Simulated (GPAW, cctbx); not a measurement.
# Bonding in MnNi3 as X-rays see it

Question: by how much does bonding change the X-ray structure factors of MnNi3, how firmly does DFT give the change, and what does a routine refinement make of it?

The structure was built from the Cu3Au structure type, with a starting volume within about 10 % of a database entry's, and then relaxed; it need not be the stable form. All numbers below are calculated.

## Step 1: Relax the structure

The density hangs on the geometry, so cell and atoms are relaxed first, with the symmetry held. The cutoff is set higher than for the density because stress converges slowly with plane waves.

Settings: GPAW 26.7.0, PBE, 570 eV, 5×5×5 k-points, Fermi–Dirac width 0.1 eV, spin-polarised, BFGS to 0.03 eV/Å.

```text
cell
1.0
     3.486214159    0.000000000    0.000000000
     0.000000000    3.486214159    0.000000000
     0.000000000    0.000000000    3.486214159
Mn Ni
1 3
Direct
0.000000000 0.000000000 0.000000000
0.000000000 0.500000000 0.500000000
0.500000000 0.000000000 0.500000000
0.500000000 0.500000000 0.000000000
```

```console
$ OMP_NUM_THREADS=1 mpirun -n 4 gpaw python run.py > gpaw.log
```

```text
BFGS:    0      -31.908034        1.059039
BFGS:    1      -31.952423        0.884663
BFGS:    2      -32.061863        0.076659
BFGS:    3      -32.062933        0.005152
cell  3.5737 3.5737 3.5737  90.00 90.00 90.00
volume 45.642 A^3, largest force 0.000 eV/A, largest stress 0.07 GPa
```

After 3 steps the volume has changed by +7.7 % and the energy by -0.155 eV; the largest stress left is 0.07 GPa. It took 59 s on 4 cores of Arm Neoverse N1 (shared host), peak memory 0.82 GiB.

Relaxed structure: Pm-3m (no. 221), a = 3.5737 Å, b = 3.5737 Å, c = 3.5737 Å, α = 90.00°, β = 90.00°, γ = 90.00°.

| atom | mult. | x | y | z |
| --- | --- | --- | --- | --- |
| Ni1 | 3 | 0 | 1/2 | 1/2 |
| Mn1 | 1 | 0 | 0 | 0 |

## Step 2: Density and charge transfer

X-rays see the whole electron density, so the PAW density is rebuilt with its core regions. Subtracting spherical free atoms from the same code cancels the cores and leaves the deformation density Δρ, the part due to bonding.

Settings: PBE, 450 eV, 7×7×7 k-points, Fermi–Dirac width 0.1 eV, spin-polarised; primitive cell of 4 atoms.

```console
$ OMP_NUM_THREADS=1 mpirun -n 4 gpaw python run.py > gpaw.log
```

```text
|iter:   1|       0s |  -31.219995 | +0.45 |       |  +8.5102|
|iter:   2|       2s |  -31.199769 | -1.60 | -1.12 |  +8.3506|
|iter:   3|       3s |  -31.373428 | -2.82 | -1.26 |  +7.9555|
...
|iter:  10|      16s |  -31.975108c| -6.13 | -3.60 |  +4.6340|
|iter:  11|      18s |  -31.975039c| -6.93 | -4.04c|  +4.6352|
|iter:  12|      20s |  -31.975043c| -8.30c| -4.46c|  +4.6347|
```

```text
grid (36, 36, 36)  electrons 109.000  moved by bonding 0.452 e
deformation density beyond 0.5 A of the nuclei: max 0.272, min -0.049 e/A^3
atom        x       y       z   Voronoi charge  moment
Ni1    0.0000  0.5000  0.5000     -0.031       0.52
Ni2    0.5000  0.0000  0.5000     -0.031       0.52
Ni3    0.5000  0.5000  0.0000     -0.031       0.52
Mn4    0.0000  0.0000  0.0000      0.094       3.11
mean inner potential of superposed free atoms 27.277 V
total magnetic moment 4.635 muB
```

Deformation density in a plane through the shortest contact of the Ni atom at the origin, in 0.01 e/Å³ (clipped at ±99); x from -1.6 to 4.1 Å, y from 2.4 down to -2.4 Å:

```text
 -2   1  -3  -3   .   .  -2   0   0  -2   .   .  -3  -3   1  -2
  0   0  -1   2  -4  11  -2  -1  -1  -2  11  -4   2  -1   0   0
  0   0   0   0  -2  -2  -1  -1  -1  -1  -2  -2   0   0   0   0
  0   0   0   1   1   0  -1  -1  -1  -1   0   1   1   0   0   0
  0   0   0  -2  -3  -2  -2  -1  -1  -2  -2  -3  -2   0   0   0
 -1   1  -2   7   .  29  -1   0   0  -1  29   .   7  -2   1  -1
 -2   1  -3  -9   .   .  -3   0   0  -3   .   .  -9  -3   1  -2
 -1   0  -2  14   .  13  -1   0   0  -1  13   .  14  -2   0  -1
 -1  -1  -1  -2  -3  -2  -1   0   0  -1  -2  -3  -2  -1  -1  -1
 -1  -1  -1   0   1   1   0   0   0   0   1   1   0  -1  -1  -1
 -1  -1  -1  -1  -2  -1   0   0   0   0  -1  -2  -1  -1  -1  -1
 -1  -1  -2   5   0   5  -2   0   0  -2   5   0   5  -2  -1  -1
 -2   1  -3   9   .   .  -3   0   0  -3   .   .   9  -3   1  -2
```

Atoms in or within 0.15 Å of the plane: Ni (0.0, 0.0), Ni (2.5, 0.0) Å. Dots mark points within about 0.45 Å of a nucleus; large values next to them are atomic features.

Ni gains most (-0.03 e) and Mn loses most (+0.09 e), as electronegativity suggests. Along the shortest contact from the Ni atom at the map's origin, Ni–Ni at 2.53 Å, Δρ is +0.01 e/Å³ at the midpoint: little piles up between the atoms, as is usual in a metallic crystal, which this run finds. At the midpoints of other shortest contacts it is +0.01 (Ni–Mn, 2.53 Å) e/Å³. Point values carry grid noise of about 0.01 e/Å³. The cell's moment is 4.63 μB; the largest inside an atomic sphere is 3.11 μB. The run needed 12 iterations, 34 s.

## Step 3: From the density to structure factors

The Fourier components of Δρ, added to those of the free atoms, give the static X-ray structure factors; the Mott–Bethe relation turns them into the Fourier components V of the potential that fast electrons feel.

```text
static structure factors of the conventional cell: F in electrons, V (Mott-Bethe) in volts
   h  k  l      d  |F| table  |F| free   |F| DFT   change   |V| free  |V| DFT  change %
   0  1  0  3.5737     3.214     3.221     3.269    0.048     0.283    0.345     21.8
   0  1  1  2.5270     3.137     3.140     3.225    0.084     0.090    0.144     59.9
   1  1  1  2.0633    79.607    79.154    79.190    0.036    12.760   12.744     -0.1
   0  2  0  1.7869    74.555    74.109    74.066   -0.043    11.188   11.201      0.1
   0  2  1  1.5982     2.857     2.810     2.836    0.025     0.049    0.042    -13.2
   1  2  1  1.4590     2.756     2.711     2.699   -0.012     0.062    0.064      4.0
   0  2  2  1.2635    60.219    60.063    60.122    0.059     7.846    7.836     -0.1
   1  2  2  1.1912     2.458     2.428     2.402   -0.025     0.082    0.085      4.4
   0  3  0  1.1912     2.458     2.428     2.415   -0.012     0.082    0.083      2.1
   0  3  1  1.1301     2.365     2.337     2.347    0.010     0.085    0.084     -1.6
   1  3  1  1.0775    53.067    53.030    53.059    0.028     6.526    6.523     -0.1
   2  2  2  1.0316    51.118    51.107    51.109    0.002     6.188    6.187     -0.0
   0  3  2  0.9912     2.101     2.077     2.086    0.009     0.091    0.090     -1.0
   1  3  2  0.9551     2.017     1.994     2.007    0.013     0.092    0.091     -1.2
```

The largest X-ray change is +0.08 e on 011, 2.7 % of |F|. For electrons V goes as (Z − F)/g², so a change of F counts against Z − F, which is small at low angle and wherever the atoms' terms cancel: |V| of 010 moves by +21.8 % (0.28 to 0.34 V) against +1.5 % in |F|. The last three rows change by 0.01 e or less, against 0.08 e at the top: the effect is concentrated at low angle. The tabulated Hartree–Fock atoms differ from the free DFT atoms by up to 0.45 e, so the choice of reference atom matters too.

## Step 4: Which functional?

The same geometry is run with other functionals, to see whether the bonding signal is larger than the spread between approximations. Free atoms are LDA for LDA and PBE otherwise. Any other changed setting is in the row's label.

```
   run  ΔF 011 (e)  ΔF 022 (e)  ΔF 010 (e)  q(Ni) (e)  moved (e)  time
   PBE      +0.084      +0.059      +0.048     -0.031      0.452  34 s
   LDA      +0.087      +0.033      +0.051     -0.031      0.400  33 s
revPBE      +0.084      +0.074      +0.048     -0.032      0.475  35 s
```

At the base's settings ΔF(011) spans +0.084 to +0.087 e, a spread of 4 % of the PBE value; over the three listed reflections the spread is at most 69 %, so the sign holds and the size hangs on the functional. Times are from shared hosts.

## Step 5: Refining ordinary atoms against data with bonding

Routine crystallography fits spherical atoms. To see the bias, intensities are simulated from tabulated atoms plus the DFT change ΔF, so that bonding alone can misfit (1550 reflections of the full sphere, merged to the counts below, to 0.5 Å, 1.5 % proportional noise plus counting noise, assumed isotropic U as listed, Δρ smeared by the mean U) and refined with cctbx over different ranges.

```csv
range,data,R1,GooF,U Ni1 (true 0.0082),U Mn1 (true 0.0085),largest shift (Å),"Δρ max, min (e/Å³)"
all data,62,0.0048,1.22,0.0082,0.0085,0.0000,"0.31, -0.16"
"low resolution, d > 0.84",19,0.0038,1.24,0.0081,0.0083,0.0000,"0.18, -0.06"
"high order, d < 0.75",39,0.0062,1.21,0.0082,0.0085,0.0000,"0.18, -0.13"
"occupancies free, d > 0.7",28,0.0043,1.28,0.0083,0.0085,0.0000,"0.18, -0.13"
```

With all data GooF is 1.22, so at this noise the bonding hardly shows; the top residual peak lies 1.79 Å from Ni and 1.79 Å from Ni. No U is off by more than 3 s.u. at low resolution. Symmetry fixes every coordinate, so the shifts are zero by construction. With Ni1 held at 1 and the scale free, the other occupancies refine to Mn1 0.998(0.002), within three s.u. of full.

## Step 6: Answer

Bonding moves 0.45 e in the primitive cell of MnNi3 and changes the structure factors of the conventional cell in the table above by at most 0.08 e (011, 2.7 %). The shortest bond, Ni–Ni, has Δρ = +0.01 e/Å³ at its midpoint, with no localised bond charge. At the base's settings ΔF(011) spans +0.084 to +0.087 e, a spread of 4 % of the PBE value; over the three listed reflections the spread is at most 69 %, so the sign holds and the size hangs on the functional. With all data GooF is 1.22, so at this noise the bonding hardly shows. Limits: static density, frozen cores, no spin–orbit coupling; a ferromagnetic start is the only order tried, and the real ground state may be antiferromagnetic or insulating.

[Outputs are excerpts: Python notices, other lines and further rows are left out; steps that failed or that the build refused (PBEsol, TPSS) are not shown.]

[Logs are printed without paths, hosts, clocks, repeated set-up lines and the standing remarks that a program may print on its own settings, such as how far it seeks lower states.]
